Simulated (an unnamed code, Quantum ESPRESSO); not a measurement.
**Ta (A15): bulk modulus from a few volumes**

How stiff is A15 Ta under hydrostatic load? Each row scales the relaxed cell evenly and relaxes the atoms. The symmetry of the cell is held, so distortions that would lower it, which this phase may prefer, aren't tested. The phase is followed to these pressures whether or not it stays the stable one.

Calculated with the unnamed code, r2SCAN, PAW files of the set soft_1, cutoff 600 eV, Fermi–Dirac smearing 0.05 eV, k-mesh 8×8×8, no spin polarisation, no spin-orbit coupling.

Reference cell, relaxed at zero pressure with r2SCAN (Pm-3n): a = 5.2902 Å, b = 5.2902 Å, c = 5.2902 Å, α = 90.00°, β = 90.00°, γ = 90.00°.

```csv
atom,x,y,z
Ta,0.0000,0.0000,0.0000
Ta,0.5000,0.5000,0.5000
Ta,0.0000,0.5000,0.2500
Ta,0.0000,0.5000,0.7500
Ta,0.2500,0.0000,0.5000
Ta,0.7500,0.0000,0.5000
Ta,0.5000,0.7500,0.0000
Ta,0.5000,0.2500,0.0000
```

```csv
V (Å³/atom),V/V0,P (GPa),E − E0 (meV/atom)
17.7663,0.9600,8.998,20.2
18.1365,0.9800,4.293,4.9
18.8767,1.0200,−3.908,4.6
19.2468,1.0400,−7.471,17.8
19.6170,1.0600,−10.715,38.9
```

V0 = 18.5066 Å³ an atom, where the residual pressure P0 is +0.003 GPa. **Question.** Fit the Birch–Murnaghan law and give the pressure and the energy at V = 17.3962 Å³ an atom, a row left out above.

With the Eulerian strain f = ½[(V0/V)^(2/3) − 1] and F = (P − P0)/[3f(1 + 2f)^(5/2)], the third-order law is the line F = B0 + (3/2) B0 (B′ − 4) f.

| f | F (GPa) |
| --- | --- |
| 0.01379 | 203.05 |
| 0.00678 | 203.96 |
| −0.00656 | 205.49 |
| −0.01290 | 206.12 |
| −0.01905 | 206.66 |

A straight line through the 5 rows: the means are −0.003588 for f and 205.06 for F, Σ(Δx)² = 0.0007441 and ΣΔxΔy = −0.08222, so the slope is −0.08222/0.0007441 = −110.5 and the intercept 205.06 − (−110.5)(−0.003588) = 204.66.

Hence B0 = 204.7 GPa and B′ = 4 + (−110.5)/(1.5 × 204.7) = 3.64. For the withheld volume f = 0.02106, F = 202.33 GPa and P = 14.17 GPa, an extrapolation past the fitted rows. The run itself gives 14.15 GPa, so the estimate misses by 0.02 GPa, more than the largest misfit of the fitted rows (0.01 GPa).

Integrating the same law gives E − E0 = (9/2) B0 V0 f²[1 + (B′ − 4) f] + P0(V0 − V), with 1 GPa Å³ = 6.2415 meV: 46.8 meV an atom. The run itself gives 46.8 meV, so the estimate misses by 0.0 meV, a rounding's worth.

The same fit over all rows at other levels or in other programs gives B0 = 204 GPa with PBEsol (unnamed code) and 207 GPa with PBEsol (Quantum ESPRESSO, GBRV).

Wall times in the study that this comes from, which may hold more runs than are used here (Ta, 8 atoms), on shared hosts:

| program | run | level | k-mesh | cutoff | hardware | runs | wall time |
| --- | --- | --- | --- | --- | --- | --- | --- |
| unnamed code | relaxation of atoms | r2SCAN | 8×8×8 | 600 eV | 8 threads of Arm Neoverse V2 | 4 | 11 s each |
| unnamed code | cell relaxation | r2SCAN | 8×8×8 | 600 eV | 4 threads of Arm Neoverse V1 | 1 | 63 s |
| unnamed code | relaxation of atoms | r2SCAN | 8×8×8 | 600 eV | 4 threads of Arm Neoverse V1 | 3 | 22 s each |
| unnamed code | relaxation of atoms | PBEsol | 8×8×8 | 600 eV | 4 threads of Intel Xeon at 2.50GHz (Skylake/Cascade Lake) | 4 | 15 to 17 s each |
| unnamed code | cell relaxation | PBEsol | 8×8×8 | 600 eV | 4 threads of Intel Xeon at 2.80GHz (Skylake/Cascade Lake) | 1 | 38 s |
| unnamed code | relaxation of atoms | PBEsol | 9×9×9 | 600 eV | 4 threads of Intel Xeon at 2.80GHz (Skylake/Cascade Lake) | 3 | 6.7 to 7.8 s each |

[Logs are printed without paths, hosts, clocks, repeated set-up lines and the standing remarks that a program may print on its own settings, such as how far it seeks lower states.]

[This study's Quantum ESPRESSO runs used version 7.5.]
